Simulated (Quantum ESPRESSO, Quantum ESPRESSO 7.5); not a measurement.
**In2Te2, 2 layers, AA' stacking, stepped through the field along the normal**

Wanted: a table for In2Te2, 2 layers, AA' stacking against the field along the normal, and what can be fitted to it.

Method: plane-wave DFT, PBE, GBRV ultrasoft pseudopotentials (geometry by pw.x at PBE-D3(BJ), GBRV ultrasoft), in Quantum ESPRESSO 7.5.

### Step 1. The structure

The cell holds 8 atoms: 4 Te and 4 In. Its edges and angles: a = 4.415 Å, b = 4.415 Å, c = 30.799 Å, α = 90.0°, β = 90.0°, γ = 120.0°. It derives from In2Te2. Vacuum lies along c.

Set-up: Cell and atoms are relaxed without a field with a D3(BJ) correction and then held. Sawtooth field with dipole correction, 17 Å of vacuum in the starting cell, Fermi-Dirac smearing of 0.002 Ry; bands along a path at each field.

Members -0.05, 0.1, -0.1, 0.2, -0.2, 0.3 and -0.3 took the same steps and show in the table alone.

### Step 2. Relaxing cell and ions of the reference

What the set-up leaves free in this member is relaxed.

ref.relax.in reads:

```
&control
  prefix = 'ref.relax'
  outdir = './out'
  pseudo_dir = './pseudo'
  nstep = 80
  forc_conv_thr = 0.0004
  calculation = 'vc-relax'
  etot_conv_thr = 1e-06
/
&system
  ibrav = 0
  nat = 8
  ntyp = 2
  ecutwfc = 50
  ecutrho = 250
  vdw_corr = 'grimme-d3'
  dftd3_version = 4
  occupations = 'smearing'
  smearing = 'fd'
  degauss = 0.004
/
&electrons
  conv_thr = 1e-09
  mixing_beta = 0.4
  electron_maxstep = 120
  mixing_mode = 'plain'
/
&ions
/
&cell
  cell_dofree = '2Dxy'
  press_conv_thr = 0.3
/
ATOMIC_SPECIES
  Te  127.6000  te_pbe_v1.uspp.F.UPF
  In  114.8180  in_pbe_v1.4.uspp.F.UPF
CELL_PARAMETERS angstrom
  4.41480000000000 0.00000000000000 0.00000000000000
  -2.20740000000000 3.82332895262754 0.00000000000000
  0.00000000000000 0.00000000000000 30.79866700641545
ATOMIC_POSITIONS crystal
  Te  0.333333333300 0.666666666700 0.275985970374
  In  0.000000000000 0.000000000000 0.315911943513
  In  0.000000000000 0.000000000000 0.408123726556
  Te  0.333333333300 0.666666666700 0.448049699694
  Te  0.000000000000 0.000000000000 0.551950300306
  In  0.333333333300 0.666666666700 0.591876273444
  In  0.333333333300 0.666666666700 0.684088056487
  Te  0.000000000000 0.000000000000 0.724014029626
K_POINTS automatic
  6 6 1 0 0 0
```

On the command line:

```sh
> OMP_NUM_THREADS=1 mpirun -n 4 pw.x -nk 2 -in ref.relax.in > ref.relax.out
```

The log of the run:

```text
Program PWSCF v.7.5 starts
[citation notice left out]

     Parallel version (MPI & OpenMP), running on       4 processor cores
     Number of MPI processes:                 4
     Threads/MPI process:                     1

     MPI processes distributed on     1 nodes
[...]
Current dimensions of program PWSCF are:
     Max number of different atomic species (ntypx) = 10
     Max number of k-points (npk) =  40000
     Max angular momentum in pseudopotentials (lmaxx) =  4
     Message from routine setup:
     using ibrav=0 with symmetry is DISCOURAGED, use correct ibrav instead

     K-points division:     npool     =       2
     R & G space division:  proc/nbgrp/npool/nimage =       2
     Subspace diagonalization in iterative solution of the eigenvalue problem:
     a serial algorithm will be used

     Parallelization info
     --------------------
     sticks:   dense  smooth     PW     G-vecs:    dense   smooth      PW
     Min         594     477    135               116962    83805   12763
     Max         595     478    136               116983    83838   12776
     Sum        1189     955    271               233945   167643   25539

     Using Slab Decomposition

     bravais-lattice index     =            0
     lattice parameter (alat)  =       8.3428  a.u.
     unit-cell volume          =    3508.1748 (a.u.)^3
     number of atoms/cell      =            8
     number of atomic types    =            2
     number of electrons       =        76.00
     number of Kohn-Sham states=           46
     kinetic-energy cutoff     =      50.0000  Ry
     charge density cutoff     =     250.0000  Ry
     scf convergence threshold =      1.0E-09
     mixing beta               =       0.4000
     number of iterations used =            8  plain     mixing
     energy convergence thresh.=      1.0E-06
     force convergence thresh. =      4.0E-04
     press convergence thresh. =      3.0E-01
     Exchange-correlation=  SLA  PW   PBX  PBC
                           (   1   4   3   4   0   0   0)
     nstep                     =           80

     celldm(1)=   8.342763  celldm(2)=   0.000000  celldm(3)=   0.000000
     celldm(4)=   0.000000  celldm(5)=   0.000000  celldm(6)=   0.000000

     crystal axes: (cart. coord. in units of alat)
               a(1) = (   1.000000   0.000000   0.000000 )
               a(2) = (  -0.500000   0.866025   0.000000 )
               a(3) = (   0.000000   0.000000   6.976232 )

     reciprocal axes: (cart. coord. in units 2 pi/alat)
               b(1) = (  1.000000  0.577350 -0.000000 )
               b(2) = (  0.000000  1.154701  0.000000 )
               b(3) = (  0.000000 -0.000000  0.143344 )

     PseudoPot. # 1 for Te read from file:
     ./pseudo/te_pbe_v1.uspp.F.UPF
     Pseudo is Ultrasoft + core correction, Zval =  6.0
     Generated by new atomic code, or converted to UPF format
     Using radial grid of  891 points,  5 beta functions with:
                l(1) =   0
                l(2) =   0
                l(3) =   1
                l(4) =   1
                l(5) =   2
     Q(r) pseudized with  6 coefficients,  rinner =    1.800   1.800   1.800
                                                       1.800   1.800

     PseudoPot. # 2 for In read from file:
     ./pseudo/in_pbe_v1.4.uspp.F.UPF
     Pseudo is Ultrasoft + core correction, Zval = 13.0
     Generated by new atomic code, or converted to UPF format
     Using radial grid of  889 points,  6 beta functions with:
                l(1) =   0
                l(2) =   0
                l(3) =   1
                l(4) =   1
                l(5) =   2
                l(6) =   2
     Q(r) pseudized with  6 coefficients,  rinner =    1.400   1.400   1.400
                                                       1.400   1.400

     atomic species   valence    mass     pseudopotential
     Te                6.00   127.60000     Te( 1.00)
     In               13.00   114.81800     In( 1.00)

     12 Sym. Ops., with inversion, found ( 6 have fractional translation)

   Cartesian axes

     site n.     atom                  positions (alat units)
         1        Te     tau(   1) = (  -0.0000000   0.5773503   1.9253420  )
         2        In     tau(   2) = (   0.0000000   0.0000000   2.2038749  )
         3        In     tau(   3) = (   0.0000000   0.0000000   2.8471656  )
         4        Te     tau(   4) = (  -0.0000000   0.5773503   3.1256984  )
         5        Te     tau(   5) = (   0.0000000   0.0000000   3.8505331  )
         6        In     tau(   6) = (  -0.0000000   0.5773503   4.1290659  )
         7        In     tau(   7) = (  -0.0000000   0.5773503   4.7723567  )
         8        Te     tau(   8) = (   0.0000000   0.0000000   5.0508895  )

     --------------------------------------------
     DFT-D3 Dispersion Correction (3-body terms):
     --------------------------------------------
       Reference C6 values for interpolation:

         atom   Coordination number   C6
         In         0.000          1515.48
         In         0.963          1357.98
         In         1.938           855.83
         In         2.935           621.66
         Te         0.000           851.07
         Te         0.981           850.20
         Te         1.964           837.16

       Values used:

         atom   Coordination number  R0_AB[au]  C6      C8
         Te         2.987            3.676    837.16  84978.06
         In         4.027            4.027    621.66  91928.94
         In         4.053            4.027    621.66  91928.93
         Te         3.135            3.676    837.16  84978.06
         Te         3.135            3.676    837.16  84978.06
         In         4.053            4.027    621.66  91928.93
         In         4.027            4.027    621.66  91928.94
         Te         2.987            3.676    837.16  84978.06

         Molecular C6 ( Ry / a.u.^6 ) =     46419.34

     number of k points=     7  Fermi-Dirac smearing, width (Ry)=  0.0040
                       cart. coord. in units 2pi/alat
        k(    1) = (   0.0000000   0.0000000   0.0000000), wk =   0.0555556
        k(    2) = (   0.0000000   0.1924501   0.0000000), wk =   0.3333333
        k(    3) = (   0.0000000   0.3849002   0.0000000), wk =   0.3333333
        k(    4) = (   0.0000000  -0.5773503   0.0000000), wk =   0.1666667
        k(    5) = (   0.1666667   0.2886751   0.0000000), wk =   0.3333333
        k(    6) = (   0.1666667   0.4811252   0.0000000), wk =   0.6666667
        k(    7) = (   0.3333333   0.5773503   0.0000000), wk =   0.1111111

[...]
0.000000000   0.000000000  30.798667006

ATOMIC_POSITIONS (crystal)
Te               0.3333333333        0.6666666667        0.2750721268
In              -0.0000000000       -0.0000000000        0.3169821675
In              -0.0000000000       -0.0000000000        0.4070520972
Te               0.3333333333        0.6666666667        0.4489178523
Te              -0.0000000000       -0.0000000000        0.5510821477
In               0.3333333333        0.6666666667        0.5929479028
In               0.3333333333        0.6666666667        0.6830178325
Te              -0.0000000000        0.0000000000        0.7249278732

[...]
NEW-OLD atomic charge density approx. for the potential
     New effective cutoffs (rho, wfc):  249.90   50.00

     negative rho (up, down):  7.165E-04 0.000E+00

     total cpu time spent up to now is      167.3 secs

     per-process dynamical memory:   146.0 Mb

     Self-consistent Calculation

     iteration #  1     ecut=    50.00 Ry     beta= 0.40
     Davidson diagonalization with overlap
     ethr =  1.00E-06,  avg # of iterations =  9.6

     negative rho (up, down):  7.258E-04 0.000E+00

     total cpu time spent up to now is      181.7 secs

     total energy              =    -640.26089346 Ry
     estimated scf accuracy    <       0.00283596 Ry

[...]
iteration # 10     ecut=    50.00 Ry     beta= 0.40
[...]
negative rho (up, down):  7.390E-04 0.000E+00

[...]
End of self-consistent calculation

[...]
the Fermi energy is     1.1749 ev

!    total energy              =    -640.26204094 Ry
     estimated scf accuracy    <          1.8E-10 Ry
     smearing contrib. (-TS)   =      -0.00002268 Ry
     internal energy E=F+TS    =    -640.26201825 Ry

     The total energy is F=E-TS. E is the sum of the following terms:
     one-electron contribution =   -2911.69133740 Ry
     hartree contribution      =    1488.96077879 Ry
     xc contribution           =    -208.86437727 Ry
     ewald contribution        =     991.48954565 Ry
     DFT-D3 Dispersion         =      -0.15662802 Ry

     convergence has been achieved in  10 iterations

     negative rho (up, down):  7.390E-04 0.000E+00

     Forces acting on atoms (cartesian axes, Ry/au):

     atom    1 type  1   force =     0.00000000    0.00000000   -0.01157554
     atom    2 type  2   force =    -0.00000000   -0.00000000    0.00629949
     atom    3 type  2   force =    -0.00000000   -0.00000000   -0.00674873
     atom    4 type  1   force =     0.00000000    0.00000000    0.01049294
     atom    5 type  1   force =    -0.00000000   -0.00000000   -0.01049294
     atom    6 type  2   force =    -0.00000000   -0.00000000    0.00674873
     atom    7 type  2   force =     0.00000000    0.00000000   -0.00629949
     atom    8 type  1   force =     0.00000000    0.00000000    0.01157554

     Total force =     0.025664     Total SCF correction =     0.000075

     Computing stress (Cartesian axis) and pressure

     negative rho (up, down):  7.390E-04 0.000E+00
          total   stress  (Ry/bohr**3)                   (kbar)     P=        0.55
  -0.00001891   0.00000000  -0.00000000           -2.78        0.00       -0.00
   0.00000000  -0.00001891  -0.00000000            0.00       -2.78       -0.00
   0.00000000   0.00000000   0.00004910            0.00        0.00        7.22

     Energy error            =      3.3E-03 Ry
     Gradient error          =      1.2E-02 Ry/Bohr
     Cell gradient error     =      2.8E+00 kbar

     number of scf cycles    =   3
     number of bfgs steps    =   2

     enthalpy           old  =    -640.2587108513 Ry
     enthalpy           new  =    -640.2620409361 Ry

     CASE: enthalpy          _new < enthalpy          _old

     new trust radius        =       0.0359049299 bohr
     new conv_thr            =       0.0000000003 Ry

     new unit-cell volume =   3506.73016 a.u.^3 (   519.64380 Ang^3 )
     density =      3.09862 g/cm^3

CELL_PARAMETERS (angstrom)
   4.413890937   0.000000000   0.000000000
  -2.206945469   3.822541681   0.000000000
   0.000000000   0.000000000  30.798667006

ATOMIC_POSITIONS (crystal)
Te               0.3333333333        0.6666666667        0.2744552147
In              -0.0000000000       -0.0000000000        0.3174545147
In              -0.0000000000       -0.0000000000        0.4065640434
Te               0.3333333333        0.6666666667        0.4494864849
Te              -0.0000000000       -0.0000000000        0.5505135151
In               0.3333333333        0.6666666667        0.5934359566
In               0.3333333333        0.6666666667        0.6825454853
Te              -0.0000000000        0.0000000000        0.7255447853

[...]
NEW-OLD atomic charge density approx. for the potential
     New effective cutoffs (rho, wfc):  250.10   50.02

     negative rho (up, down):  7.166E-04 0.000E+00

     total cpu time spent up to now is      241.4 secs

     per-process dynamical memory:   146.0 Mb

[...]
!    total energy              =    -640.26339137 Ry
[...]
Total force =     0.014772     Total SCF correction =     0.000056
[...]
number of bfgs steps    =   3
[...]
new trust radius        =       0.0155034259 bohr
[...]
!    total energy              =    -640.26387729 Ry
[...]
Total force =     0.015619     Total SCF correction =     0.000028
[...]
number of bfgs steps    =   4
[...]
WARNING: bfgs curvature condition failed, Theta= 0.938
     new trust radius        =       0.0170537685 bohr
[...]
!    total energy              =    -640.26447507 Ry
[...]
Total force =     0.015517     Total SCF correction =     0.000019
[...]
number of bfgs steps    =   5
[...]
new trust radius        =       0.0255806527 bohr
[...]
!    total energy              =    -640.26529320 Ry
[...]
Total force =     0.014193     Total SCF correction =     0.000047
[...]
number of bfgs steps    =   6
[...]
new trust radius        =       0.0383709790 bohr
[...]
!    total energy              =    -640.26630719 Ry
[...]
Total force =     0.011406     Total SCF correction =     0.000074
[...]
number of bfgs steps    =   7
[...]
new trust radius        =       0.0575564685 bohr
[...]
!    total energy              =    -640.26731071 Ry
[...]
!    total energy              =    -640.26863665 Ry
[...]
Total force =     0.006015     Total SCF correction =     0.000037
[...]
number of bfgs steps    =  19
[...]
new trust radius        =       0.0348126097 bohr
[...]
!    total energy              =    -640.26877874 Ry
[...]
Total force =     0.005972     Total SCF correction =     0.000028
[...]
number of bfgs steps    =  20
[...]
new trust radius        =       0.0522189146 bohr
[...]
Self-consistent Calculation

     iteration #  1     ecut=    50.00 Ry     beta= 0.40
     Davidson diagonalization with overlap
     ethr =  1.00E-06,  avg # of iterations = 11.4

     negative rho (up, down):  4.237E-04 0.000E+00

     total cpu time spent up to now is     1621.8 secs

     total energy              =    -640.23865145 Ry
     estimated scf accuracy    <       0.05766196 Ry

[...]
iteration #  9     ecut=    50.00 Ry     beta= 0.40
[...]
negative rho (up, d
[key lines of the parts left out:]
total energy              =    -640.26899311 Ry
the Fermi energy is     1.5220 ev
convergence has been achieved in  11 iterations
```

It took 37 min on 4 MPI ranks of Arm Neoverse V1, shared host; peak memory 1.4 GiB; 2.5 h of CPU time.

Relaxation path (22 of 28):

```
step  energy less that of the first step (eV)  largest force (eV/Å)  volume (Å³)
   1                                   0.0000                0.7649       519.86
   2                                  -0.0645                0.4913       520.41
   4                                  -0.1282                0.1470       519.64
   5                                  -0.1348                0.1867       518.50
   6                                  -0.1429                0.1992       517.01
   7                                  -0.1541                0.1926       514.77
   9                                  -0.1815                0.1114       506.43
  10                                  -0.1867                0.0688       501.19
  11                                  -0.1871                0.0616       500.96
  13                                  -0.1882                0.0647       500.51
  14                                  -0.1891                0.0683       500.12
  15                                  -0.1905                0.0702       499.57
  16                                  -0.1922                0.0675       498.81
  18                                  -0.1963                0.0827       496.45
  19                                  -0.1981                0.0891       495.02
  20                                  -0.1995                0.0838       494.45
  22                                  -0.2044                0.0695       494.65
  23                                  -0.2072                0.0743       495.94
  24                                  -0.2078                0.0520       496.63
  25                                  -0.2081                0.0179       497.10
  27                                  -0.2082                0.0016       497.06
  28                                  -0.2068                0.0017       497.06
```

```
cell as run  before  after  change
      a (Å)   4.415  4.317  -2.2 %
      b (Å)   4.415  4.317  -2.2 %
```

The atoms that moved most (Å, along periodic axes as changes of fractional coordinates times the final cell, across vacuum about the mean position):

```
atom     dx     dy      dz  length
 Te8  0.000  0.000   0.307   0.307
 Te1  0.000  0.000  -0.307   0.307
 In6  0.000  0.000   0.181   0.181
 In3  0.000  0.000  -0.181   0.181
 In2  0.000  0.000  -0.131   0.131
 In7  0.000  0.000   0.131   0.131
```

 The last row is no step: it is a fresh SCF in the final cell with a new plane-wave basis, +1 meV from the row before.

This step gave:

| Item | Value |
| --- | --- |
| free energy | -8711.3058 eV |
| Fermi energy | 1.465 eV |

(Part 1 of 4 ends here.)

[Logs are printed without paths, hosts, clocks, repeated set-up lines and the standing remarks that a program may print on its own settings, such as how far it seeks lower states.]

[Hosts, paths, dates, database ids (printed as entryN), source tags and the programs' standing remarks are cut or masked in the printed files.]

[Maps of the electrostatic potential energy from the unnamed code leave out the sawtooth potential of an applied field or a dipole correction, so their vacuum need not be flat; planar profiles and work functions include it.]
